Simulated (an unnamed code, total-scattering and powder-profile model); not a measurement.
# Cell from a noisy scan: Na2GaF4

Simulated profile: kinematic lines, pseudo-Voigt shape with a Gaussian part from the instrument and a Lorentzian part 0.9λ/(D cos θ) + 4ε tan θ from the sample; no absorption or asymmetry.

Set-up: Cu Kα1 X-rays, λ = 1.5406 Å; 10° to 70° in steps of 0.013°; instrument width H² = U tan²θ + V tan θ + W with U = 0.0297, V = -0.00591, W = 0.00699 deg²; strongest peak 30000 counts, Poisson noise, background 2 % of it at low angle. The phase is pure Na2GaF4. The structure is made up (other elements in a known structure type) and was relaxed with DFT (PBEsol) in that symmetry; it need not be stable. Peaks picked from the smoothed scan:

```
2θ (°)  height  FWHM (°)
14.848   100.0     0.155
22.716    81.4     0.172
29.961     8.6     0.120
30.511    64.9     0.192
31.171    49.5     0.174
43.716    65.3     0.261
45.611    17.5     0.226
46.408    12.2     0.203
49.800    11.0     0.245
53.870     3.3     0.209
54.633    13.8     0.265
55.890    10.6     0.246
58.539     1.2     0.246
62.240     1.9     0.229
63.532    18.5     0.307
65.016    13.7     0.276
65.612     3.3     0.182
68.356     1.4     0.333
```

Picked widths are read at half the prominence, so those of peaks with close neighbours or at the end of the range are artefacts.

**Task.** Index the well-separated peaks and refine the cell.

On tetragonal axes (1/d² = (h² + k²)/a² + l²/c²) the peaks free of neighbours at other d are 14.848° = 002, 22.716° = 101, 29.961° = 004, 30.511° = 110, 31.171° = 103, 45.611° = 006, 46.408° = 202, 49.800° = 211, 53.870° = 204, 54.633° = 213, 55.890° = 116, 62.240° = 008, 68.356° = 301. Least squares on the picked positions gives a = 4.1405 Å, c = 11.9223 Å, r.m.s. 0.0081° in 2θ. The other picked peaks are weak, overlap or lie at the end of the range, and are left out of the fit.

The simulation used a = 4.1402 Å, c = 11.9223 Å in I4/mmm, with crystallites of 100 nm and microstrain 0.001; 21 lines above 0.2 % of the strongest lie in the range and 18 maxima were picked. The fitted edges miss the true ones by up to 0.0002 Å.

All indices obey h+k+l=2n, so the lattice is body-centred (I). The space group sets no further condition on zones or rows. Absences alone leave I4, I-4, I4/m, I422, I4mm, I-4m2, I-42m and I4/mmm; intensities must choose among them.

Measured cost: 42 s on 4 threads of Intel Xeon Platinum 8488C (Sapphire Rapids), shared host (unnamed code, cell relaxation, PBEsol, Na2GaF4, 7 atoms, k-mesh 10×10×10, cutoff 420 eV).

[Logs are printed without paths, hosts, clocks, repeated set-up lines and the standing remarks that a program may print on its own settings, such as how far it seeks lower states.]

[A formula made up here can match a known compound.]
